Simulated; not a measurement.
**Simulated STM of Zr2CO2 MXene, 2 layers, AB**

Wanted: filled- and empty-state images of Zr2CO2 MXene, 2 layers, AB.

Program: an electronic-structure code. Level of theory: plane-wave DFT, r2SCAN-D4, built-in PAW, in the first sound run; inputs show where later runs differ. Results are calculated unless marked as measured.

This is a report of a sequence of runs, with most program output left out.

## 1. Set-up

The cell holds 10 atoms: 4 O, 4 Zr and 2 C. Its edges and angles: a = 3.289 Å, b = 3.289 Å, c = 56.606 Å, α = 90.0°, β = 90.0°, γ = 120.0°. Vacuum lies along c.

## 2. Relaxing the slab

The starting cell is a guess, so the in-plane lattice and the atoms are relaxed first, with the slab cut off from its images along the normal.

Contents of input.yaml:

```yaml
crystal:
  lattice:
    - [3.289, 0.0, 0.0]
    - [-1.6445, 2.848357553, 0.0]
    - [0.0, 0.0, 56.6058935935]
  atoms:
    - { symbol: O, position: [0.3333333333, 0.6666666667, 0.3868855098] }
    - { symbol: Zr, position: [0.6666666667, 0.3333333333, 0.4077088119] }
    - { symbol: C, position: [0.0, 0.0, 0.4306349013] }
    - { symbol: Zr, position: [0.3333333333, 0.6666666667, 0.4535609906] }
    - { symbol: O, position: [0.6666666667, 0.3333333333, 0.4743842927] }
    - { symbol: O, position: [0.6666666667, 0.3333333333, 0.5256157073] }
    - { symbol: Zr, position: [0.0, 0.0, 0.5464390094] }
    - { symbol: C, position: [0.3333333333, 0.6666666667, 0.5693650987] }
    - { symbol: Zr, position: [0.6666666667, 0.3333333333, 0.5922911881] }
    - { symbol: O, position: [0.0, 0.0, 0.6131144902] }
  periodic: [true, true, false]
kpoints:
  mp_grid: { grid: [10, 10, 1] }
hamiltonian:
  xc: r2scan
  dispersion: d4
scf:
  occupations: { method: fermi_dirac, width: 0.05 }
  convergence: { dr2_threshold: 1.0e-09 }
relax:
  f_tol: 0.015
  max_steps: 90
  cell: {}
output:
  write_potential: true
  write_density: true
  volumetric_format: npy
```

Run with:

```
$ dft run input.yaml --threads 4 --pin off --max-ram 6144MiB --backend cpu --events-out ev --progress --plain --runs-dir out
```

The job ended after 2.2 min (4 threads of Arm Neoverse V2, shared host; peak memory 2.3 GiB).

The steps of the relaxation:

| step | energy less that of the first step (eV) | largest force component (eV/Å) | volume (Å³) |
| --- | --- | --- | --- |
| 1 | 0.0000 | 5.5065 | 530.30 |
| 2 | -1.9384 | 2.1809 | 531.29 |
| 3 | -2.0572 | 0.4943 | 555.02 |
| 4 | -2.3132 | 0.1337 | 531.84 |
| 5 | -2.3155 | 0.0105 | 533.00 |
| 6 | -2.3157 | 0.0074 | 533.10 |
| 7 | -2.3157 | 0.0012 | 533.02 |
| 8* | -2.3161 | 0.0011 | 533.02 |

Relaxation steps marked * repeat the geometry before them on a plane-wave basis chosen anew for their cell, so energy and pressure can jump there.

The run keeps the 12 symmetry operations that it works with, so distortions that break them were not tested.

| cell as run | before | after | change |
| --- | --- | --- | --- |
| a (Å) | 3.289 | 3.297 | +0.3 % |
| b (Å) | 3.289 | 3.297 | +0.3 % |

The atoms that moved most (Å, along periodic axes as changes of fractional coordinates times the final cell, across vacuum about the mean position):

| atom | dx | dy | dz | length |
| --- | --- | --- | --- | --- |
| O5 | 0.000 | 0.000 | -0.177 | 0.177 |
| O6 | 0.000 | 0.000 | 0.177 | 0.177 |
| O1 | 0.000 | 0.000 | 0.168 | 0.168 |
| O10 | 0.000 | 0.000 | -0.168 | 0.168 |
| Zr2 | 0.000 | 0.000 | -0.104 | 0.104 |
| Zr9 | 0.000 | 0.000 | 0.104 | 0.104 |
| Zr4 | 0.000 | 0.000 | 0.097 | 0.097 |
| Zr7 | 0.000 | 0.000 | -0.097 | 0.097 |

The lattice constant a goes from 3.289 to 3.297 Å.

## 3. Band densities for the images

This step: plane-wave DFT, r2SCAN-D4, built-in PAW; Tersoff-Hamann images.

In the Tersoff-Hamann model the current follows the density of the states between the Fermi level and the bias, at the tip's place. That density is a faint tail, so the mesh is dense, empty bands are added and converged tightly, and narrow windows give the spectrum.

The cell differs from the one that the last finished run ended in (c 56.606 → 29.469 Å).

Contents of input.yaml:

```yaml
crystal:
  lattice:
    - [3.2974306349, 0.0, 0.0]
    - [-1.6487153174, 2.855658697, 0.0]
    - [0.0, 0.0, 29.4694111163]
  atoms:
    - { symbol: O, position: [0.3333333333, 0.6666666667, 0.2884346744] }
    - { symbol: Zr, position: [0.6666666667, 0.3333333333, 0.3192020408] }
    - { symbol: C, position: [0.0, 0.0, 0.366642894] }
    - { symbol: Zr, position: [0.3333333333, 0.6666666667, 0.4140762699] }
    - { symbol: O, position: [0.6666666667, 0.3333333333, 0.4448049851] }
    - { symbol: O, position: [0.6666666667, 0.3333333333, 0.5551950149] }
    - { symbol: Zr, position: [0.0, 0.0, 0.5859237301] }
    - { symbol: C, position: [0.3333333333, 0.6666666667, 0.633357106] }
    - { symbol: Zr, position: [0.6666666667, 0.3333333333, 0.6807979592] }
    - { symbol: O, position: [0.0, 0.0, 0.7115653256] }
kpoints:
  mp_grid: { grid: [24, 24, 1] }
hamiltonian:
  xc: r2scan
  dispersion: d4
scf:
  occupations: { method: fermi_dirac, width: 0.05 }
  convergence: { dr2_threshold: 1.0e-09 }
  n_extra_bands: 18
efield:
  axis: 3
  dipole_correction: true
  ramp_position: 0.97
  ramp_width: 0.06
output:
  band_densities:
    - { e_range: [-0.8, 0] }
    - { e_range: [-2.0, 0] }
    - { e_range: [-3.0, 0] }
    - { e_range: [0, 0.8] }
    - { e_range: [0, 2.0] }
    - { e_range: [0, 3.0] }
    - { e_range: [-3.0, -2.8] }
    - { e_range: [-2.8, -2.6] }
    - { e_range: [-2.6, -2.4] }
    - { e_range: [-2.4, -2.2] }
    - { e_range: [-2.2, -2.0] }
    - { e_range: [-2.0, -1.8] }
    - { e_range: [-1.8, -1.6] }
    - { e_range: [-1.6, -1.4] }
    - { e_range: [-1.4, -1.2] }
    - { e_range: [-1.2, -1.0] }
    - { e_range: [-1.0, -0.8] }
    - { e_range: [-0.8, -0.6] }
    - { e_range: [-0.6, -0.4] }
    - { e_range: [-0.4, -0.2] }
    - { e_range: [-0.2, 0.0] }
    - { e_range: [0.0, 0.2] }
    - { e_range: [0.2, 0.4] }
    - { e_range: [0.4, 0.6] }
    - { e_range: [0.6, 0.8] }
    - { e_range: [0.8, 1.0] }
    - { e_range: [1.0, 1.2] }
    - { e_range: [1.2, 1.4] }
    - { e_range: [1.4, 1.6] }
    - { e_range: [1.6, 1.8] }
    - { e_range: [1.8, 2.0] }
    - { e_range: [2.0, 2.2] }
    - { e_range: [2.2, 2.4] }
    - { e_range: [2.4, 2.6] }
    - { e_range: [2.6, 2.8] }
    - { e_range: [2.8, 3.0] }
  band_residual_tolerance: 0.0001
  dos: { projected: true, e_range: [-5, 4] }
  write_potential: true
  write_density: true
  volumetric_format: npy
```

The job ended after 84 s (4 threads; peak memory 2 GiB; 5.5 min of CPU time).

Numbers from this step:

* dipole along the normal: 1.98e-5 e·Å
* decay constant at -0.8 V: 1.221 Å⁻¹
* decay constant at -2 V: 1.337 Å⁻¹
* decay constant at -3 V: 1.417 Å⁻¹
* decay constant at +0.8 V: 1.428 Å⁻¹
* decay constant at +2 V: 1.137 Å⁻¹
* decay constant at +3 V: 1.014 Å⁻¹

Tip height over the top atom over a1 and a2. Constant current at the density 9.621e-07 e/Å^3, sample bias +3 V.

Ten even steps from '_' (4.964 Å) to '@' (5.040 Å):
```
______....::----====++++++++++====----::....______
____......::----================----::......______
__......::::------==========------::::......______
......::::----------====----------::::............
::::::::--------------------------::::::::::::::::
--------------------------------------------::----
--------------------------------------------------
======------------------------====================
++======------------------======++++++++++++++++++
++++======------------======++++******************
++++======----------======++++****############****
**++====------------====++****####%%%%%%%%%%####**
**++====----------====++****##%%%%%%%%%%%%%%%%##**
++++==------------==++++**##%%%%@@@@@@@@@@%%%%##**
++====----------====++**##%%%%@@@@@@@@@@@@%%%%##**
++==------------==++****##%%@@@@@@@@@@@@@@%%##****
==----::::::----==++**##%%%%@@@@@@@@@@@@%%%%##**++
----::::::::----==++**##%%%%@@@@@@@@@@%%%%##**++==
--::......::----==++**##%%%%@@@@@@@@%%%%##**++==--
::........::----==++**##%%%%@@@@@@%%%%##**++==----
..........::----==++**##%%%%%%%%%%%%##**++==----::
________..::::--==++**####%%%%%%####**++==--::::..
________..::----==++****########****++==----::..__
________..::----==++**************++==----::..____
________..::----==++++++****++++++==----::..______
```
Columns: a1 from 0 to 0.96; rows upwards: a2 from 0 to 0.96.

Tip height over the top atom over a1 and a2. Constant current at the density 1.971e-08 e/Å^3, sample bias -0.8 V.

Values in Å, 12 rows by 16 columns, each cell a mean:
```
2.93 2.96 2.99 3.01 3.01 3.01 2.99 2.98 2.98 3.00 3.01 3.01 3.00 2.98 2.94 2.92
2.98 2.99 3.01 3.01 3.01 2.99 2.98 2.97 2.98 3.00 3.01 3.01 3.00 2.98 2.97 2.96
3.01 3.01 3.01 3.00 2.99 2.97 2.96 2.97 2.98 3.00 3.01 3.01 3.01 3.00 3.00 3.00
3.01 3.01 2.99 2.98 2.96 2.96 2.96 2.97 2.98 3.00 3.01 3.02 3.02 3.02 3.02 3.02
3.00 2.99 2.98 2.97 2.96 2.96 2.96 2.97 2.98 3.00 3.01 3.02 3.02 3.03 3.02 3.01
2.99 2.98 2.98 2.98 2.98 2.98 2.98 2.98 2.99 3.00 3.01 3.02 3.02 3.02 3.01 3.00
3.00 3.00 3.00 3.00 3.00 3.00 2.99 3.00 3.00 3.01 3.02 3.02 3.02 3.02 3.01 3.00
3.01 3.01 3.01 3.01 3.01 3.01 3.01 3.01 3.01 3.02 3.02 3.02 3.02 3.02 3.01 3.01
3.01 3.01 3.01 3.01 3.01 3.02 3.02 3.02 3.02 3.02 3.02 3.02 3.02 3.02 3.02 3.02
2.99 2.98 2.99 3.00 3.01 3.02 3.03 3.02 3.02 3.02 3.02 3.02 3.03 3.02 3.02 3.01
2.95 2.94 2.96 2.99 3.01 3.02 3.02 3.01 3.01 3.01 3.01 3.02 3.02 3.01 2.99 2.97
2.91 2.93 2.96 2.99 3.01 3.02 3.01 3.00 2.99 3.00 3.01 3.02 3.01 2.99 2.96 2.93
```
Columns: a1 from 0 to 0.96; rows upwards: a2 from 0 to 0.96.

Tip height over the top atom over a1 and a2. Constant current at the density 7.230e-06 e/Å^3, sample bias -2 V.

Ten even steps from '0' (2.93 Å) to '9' (3.09 Å):
```
9998876543211123456788999
9988765432211223456788999
9887654322111223456788999
8876543321111233456788888
7765433211111233456778888
6654332110011233456677777
5543321100011233455666666
4432211000011223445555555
3322110000011223344444444
2221110000111222333333333
2111111111111122222222222
1111111111111111111111111
1122222222211111111111111
2222333322221110000000111
2333333333221100000000112
3444444443321100000001123
4555555544321100000011234
5666666554321100000112345
6777776654321100001123456
7888877654321100011234567
8888887654321100112345678
9999887654321111123456788
9999887654321111234567889
9999887654321112345678899
9999876543221122345678999
```
Columns: a1 from 0 to 0.96; rows upwards: a2 from 0 to 0.96.

Tip height over the top atom over a1 and a2. Constant current at the density 1.296e-05 e/Å^3, sample bias -3 V.

Values in Å, 12 rows by 16 columns, each cell a mean:
```
3.11 3.10 3.08 3.05 3.02 2.98 2.95 2.94 2.94 2.96 2.99 3.03 3.06 3.09 3.11 3.12
3.09 3.07 3.05 3.01 2.98 2.95 2.93 2.93 2.94 2.97 3.00 3.04 3.07 3.09 3.10 3.10
3.05 3.03 3.00 2.97 2.94 2.92 2.91 2.92 2.94 2.97 3.00 3.03 3.05 3.07 3.07 3.07
3.01 2.98 2.96 2.93 2.91 2.90 2.90 2.92 2.94 2.97 2.99 3.01 3.03 3.03 3.03 3.02
2.96 2.95 2.93 2.92 2.91 2.91 2.91 2.92 2.94 2.96 2.97 2.99 2.99 2.99 2.99 2.98
2.94 2.94 2.93 2.93 2.93 2.93 2.93 2.93 2.94 2.95 2.95 2.96 2.96 2.96 2.95 2.95
2.95 2.96 2.96 2.96 2.96 2.96 2.95 2.95 2.94 2.94 2.93 2.93 2.93 2.93 2.94 2.94
2.99 3.00 3.01 3.01 3.00 2.99 2.98 2.96 2.94 2.93 2.92 2.92 2.93 2.94 2.96 2.97
3.04 3.05 3.05 3.05 3.03 3.02 2.99 2.97 2.95 2.93 2.92 2.93 2.95 2.97 2.99 3.02
3.08 3.08 3.08 3.07 3.05 3.03 3.00 2.97 2.95 2.93 2.94 2.95 2.98 3.01 3.04 3.06
3.11 3.11 3.10 3.08 3.06 3.02 2.99 2.96 2.94 2.94 2.95 2.98 3.01 3.05 3.08 3.09
3.12 3.11 3.10 3.08 3.04 3.01 2.98 2.95 2.94 2.95 2.98 3.01 3.04 3.07 3.10 3.11
```
Columns: a1 from 0 to 0.96; rows upwards: a2 from 0 to 0.96.

Density over a1 and a2. Constant height 5 Å over the top atom, sample bias +2 V.

Values in units of 1e-7 e/Å³, 12 rows by 16 columns, each cell a mean:
```
1.4 1.4 1.4 1.4 1.4 1.4 1.4 1.4 1.4 1.4 1.4 1.4 1.4 1.4 1.4 1.4
1.4 1.4 1.4 1.4 1.4 1.4 1.4 1.4 1.4 1.4 1.4 1.4 1.4 1.4 1.4 1.4
1.4 1.4 1.4 1.4 1.4 1.4 1.4 1.4 1.4 1.4 1.4 1.4 1.4 1.4 1.4 1.4
1.4 1.4 1.4 1.4 1.4 1.4 1.4 1.4 1.4 1.4 1.4 1.4 1.4 1.4 1.4 1.4
1.4 1.4 1.4 1.4 1.4 1.4 1.4 1.4 1.4 1.4 1.4 1.4 1.4 1.4 1.4 1.4
1.4 1.4 1.4 1.4 1.4 1.4 1.4 1.4 1.4 1.4 1.4 1.4 1.4 1.4 1.4 1.4
1.4 1.4 1.4 1.4 1.4 1.4 1.4 1.4 1.4 1.4 1.4 1.4 1.4 1.4 1.4 1.4
1.4 1.4 1.4 1.4 1.4 1.4 1.4 1.4 1.4 1.4 1.4 1.4 1.4 1.4 1.4 1.4
1.4 1.4 1.4 1.4 1.4 1.4 1.4 1.4 1.4 1.4 1.4 1.4 1.4 1.4 1.4 1.4
1.4 1.4 1.4 1.4 1.4 1.4 1.4 1.4 1.4 1.4 1.4 1.4 1.4 1.4 1.4 1.4
1.4 1.4 1.4 1.4 1.4 1.4 1.4 1.4 1.4 1.4 1.4 1.4 1.4 1.4 1.4 1.4
1.3 1.4 1.4 1.4 1.4 1.4 1.4 1.4 1.4 1.4 1.4 1.4 1.4 1.4 1.4 1.4
```
Columns: a1 from 0 to 0.96; rows upwards: a2 from 0 to 0.96.

The local density of states 4 A over the top atom by energy, zero at the Fermi level of the run, which the smearing sets inside the gap; values in e/(Å³ eV):

| energy (eV) | mean over the cell | over O (atom 10) | over Zr (atom 9) | over C (atom 8) |
| --- | --- | --- | --- | --- |
| -2.90 | 4.1e-7 | 5.9e-7 | 3.7e-7 | 3.0e-7 |
| -2.70 | 1.6e-7 | 2.2e-7 | 1.4e-7 | 1.2e-7 |
| -2.30 | 1.7e-7 | 2.1e-7 | 1.6e-7 | 1.3e-7 |
| -2.10 | 2.7e-7 | 3.4e-7 | 1.7e-7 | 3.1e-7 |
| -1.70 | 1.2e-6 | 1.3e-6 | 1.1e-6 | 1.1e-6 |
| -1.50 | 8.1e-7 | 9.2e-7 | 7.6e-7 | 7.5e-7 |
| -1.10 | 3.8e-8 | 3.7e-8 | 4.0e-8 | 3.7e-8 |
| -0.90 | 5.9e-9 | 5.3e-9 | 6.3e-9 | 6.1e-9 |
| -0.50 | 5.7e-12 | -1.2e-19 | 4.9e-14 | 8.6e-14 |
| -0.30 | 0 | 0 | 0 | 0 |
| -0.10 | 0 | 0 | 0 | 0 |
| 0.30 | 0 | 0 | 0 | 0 |
| 0.50 | 0 | 0 | 0 | 0 |
| 0.90 | 9.8e-7 | 1.0e-6 | 8.7e-7 | 1.1e-6 |
| 1.10 | 1.4e-6 | 1.4e-6 | 1.4e-6 | 1.4e-6 |
| 1.50 | 8.1e-7 | 6.8e-7 | 1.1e-6 | 6.9e-7 |
| 1.70 | 2.4e-7 | 1.8e-7 | 3.8e-7 | 1.6e-7 |
| 2.10 | 3.0e-6 | 3.1e-6 | 3.0e-6 | 3.0e-6 |
| 2.30 | 4.6e-6 | 4.7e-6 | 4.5e-6 | 4.5e-6 |
| 2.70 | 5.3e-6 | 4.8e-6 | 6.4e-6 | 4.6e-6 |
| 2.90 | 9.7e-6 | 5.5e-6 | 1.6e-5 | 8.0e-6 |

States from -3 to 0 eV. Table of planar mean of the window's density by height over the top atom:

| height over the top atom (Å) | planar mean of the window's density (e/Å³) |
| --- | --- |
| 1.50 | 0.00117 |
| 1.75 | 5.4e-4 |
| 2.00 | 2.5e-4 |
| 2.25 | 1.2e-4 |
| 2.50 | 5.6e-5 |
| 2.75 | 2.7e-5 |
| 3.00 | 1.3e-5 |
| 3.25 | 6.3e-6 |
| 3.50 | 3.1e-6 |
| 3.75 | 1.5e-6 |
| 4.00 | 7.4e-7 |
| 4.25 | 3.6e-7 |
| 4.50 | 1.8e-7 |
| 4.75 | 9.0e-8 |
| 5.00 | 4.5e-8 |
| 5.25 | 2.2e-8 |
| 5.50 | 1.1e-8 |
| 5.75 | 5.7e-9 |
| 6.00 | 2.9e-9 |
| 6.25 | 1.4e-9 |
| 6.50 | 7.3e-10 |
| 6.75 | 3.7e-10 |
| 7.00 | 1.9e-10 |

Projected DOS per atom over height of the atomic layer and energy from the Fermi level. Layers: O Zr C Zr O O Zr C Zr O from below.

Ten even steps from '0' (0.00 states/eV) to '9' (2.39 states/eV), each cell a mean:
```
0928008290
0707007070
0919009190
0202002020
0101001010
0202002020
0303003030
0202002020
0000000000
0000000000
0000000000
0000000000
0010000100
1141111411
1282112821
0151001510
0131001310
1141111411
0010000100
0000000000
8101881018
9212992129
```
Columns: height of the atomic layer (Å) from 8.5 to 21.0 (not evenly spaced); rows upwards: energy from the Fermi level (eV) from -4.97 to 3.92.

Band density in the ca plane at fractional y = 0.667, with atoms of O and Zr and C within 0.2 Å of it.

Ten steps, logarithmic in the rise over the least value, from '0' (0.00 × 1e-2 Å⁻³) to '9' (1.85 × 1e-2 Å⁻³), each cell a mean:
```
56765310221000001211233333321122100000000000
56765310221000001211222222222122100000000000
56665310121000001211234555431111100000000000
34554332110000000110246787531011000000000000
12333344200000000000136898520000000000000000
00111233100000000000013896310000000000000000
11222233200000000000025897410000000000000000
23444343200000000000146897531000000000000000
45655321110000001110245666531011000000000000
```
Columns run along c (16.0 Å, from fractional 0.34 to 0.88 of the cell), rows up along a (3.3 Å). Atoms in or near the plane, at fractional coordinates: Zr at (0.41, 0.33), C at (0.63, 0.33).

Band density in the ca plane at fractional y = 0.667, with atoms of O and Zr and C within 0.2 Å of it.

Ten steps, logarithmic in the rise over the least value, from '0' (0.00 Å⁻³) to '9' (0.23 Å⁻³), each cell a mean:
```
00000000000000001233457787753233210001233334
00000000000000001234457787753234310001333334
00000000000000011233356777653233210001233235
00000000000000013553245666654532110001122346
00000000000000125887323445556652100000112357
00000000000000136998411233565541100000012468
00000000000000136898412334556642100000012467
00000000000000124665234555655642100000112357
00000000000000012332346677654332210001222346
```
Columns run along c (16.0 Å, from fractional 0.07 to 0.61 of the cell), rows up along a (3.3 Å). Atoms in or near the plane, at fractional coordinates: O at (0.29, 0.33), Zr at (0.41, 0.33).

Band density in the ca plane at fractional y = 0.667, with atoms of O and Zr and C within 0.2 Å of it.

Ten steps, logarithmic in the rise over the least value, from '0' (0.00 Å⁻³) to '9' (0.49 Å⁻³), each cell a mean:
```
00000000000000000001223457787653333210012333
00000000000000000001123457887753333210012333
00000000000000000011233356777653333210001233
00000000000000000023454345666655532110001122
00000000000000000135887424555556653100000112
00000000000000000137998512444566653100000012
00000000000000000136998413455566653100000012
00000000000000000124665334566656642100000112
00000000000000000012333346777654332210001222
```
Columns run along c (16.0 Å, from fractional 0.03 to 0.58 of the cell), rows up along a (3.3 Å). Atoms in or near the plane, at fractional coordinates: O at (0.29, 0.33), Zr at (0.41, 0.33).

Over the biases and setpoints the corrugation runs from 0.013 to 0.31 Å.

## 4. Another functional: hamiltonian.xc = "lda"

This step: plane-wave DFT, LDA, built-in PAW; Tersoff-Hamann images, but for the change named below.

The geometry is kept and the functional is LDA; other changes against the main runs: but for the change named below files, cutoff 500 → 420 and no dispersion term, which doesn't act on the electrons.

input.yaml, the sections that differ from step 3:

```yaml
hamiltonian:
  xc: lda
output:
  band_densities: [{ e_range: [-2.0, 0] }, { e_range: [0, 2.0] }]
  write_potential: true
  write_density: true
  volumetric_format: npy
# crystal, kpoints, scf, efield: as in step 3
```

It took 31 s on 4 threads; peak memory 1.3 GiB; 2 min of CPU time.

This step gave:

| Item | Value |
| --- | --- |
| dipole along the normal | 4.39e-6 e·Å |
| decay constant at -2 V | 1.364 Å⁻¹ |
| decay constant at +2 V | 1.107 Å⁻¹ |

Tip height over the top atom over a1 and a2. Constant current at the density 1.008e-05 e/Å^3, sample bias -2 V.

Ten even steps from '0' (2.91 Å) to '9' (3.10 Å):
```
999887654322223456788999
998876543322233456788999
988765543222234556788999
887665433222334566788888
776554332222334556778888
665543322222334556677777
554433222222334455666666
443332222222333445555555
333222222222233344444444
322222222222223333333333
222222222222222222222222
222233333222221111111112
223333333322211110011112
333444443332111000001112
344555544332110000001123
455565554432110000011234
566666655432100000012345
677777665432100000123456
788887765432110011234567
888888765432111112345678
999988765432111123456788
999988765432111234567889
999988765432222345678899
999987654332223345678999
```
Columns: a1 from 0 to 0.958; rows upwards: a2 from 0 to 0.958.

Tip height over the top atom over a1 and a2. Constant current at the density 1.710e-05 e/Å^3, sample bias +2 V.

Ten even steps from '0' (2.93 Å) to '9' (3.04 Å):
```
999887655444444556788999
998876544333334456788999
988765433222233456788999
887654322111223456788999
876543211001123456788888
765432100000123456788888
654321000000123456788887
654321000001234567788877
543210000001234567888876
543210000012345677888776
543211001123456778888776
543221112234567788988776
543322223345677899998776
544333334456778999998776
554444445567789999998776
655555556677899999998776
666666667778899999988777
777777777888999999988877
888888888888899998888888
888888888888888888888888
999998888877777777888889
999998887777777777788899
999998877666666667788999
999988766555555566788999
```
Columns: a1 from 0 to 0.958; rows upwards: a2 from 0 to 0.958.

The gap is 0.90 eV.

[end of part 1 of 2]

[Logs are printed without paths, hosts, clocks, repeated set-up lines and the standing remarks that a program may print on its own settings, such as how far it seeks lower states.]

[Hosts, paths, dates, database ids (printed as entryN), source tags and the programs' standing remarks are cut or masked in the printed files.]
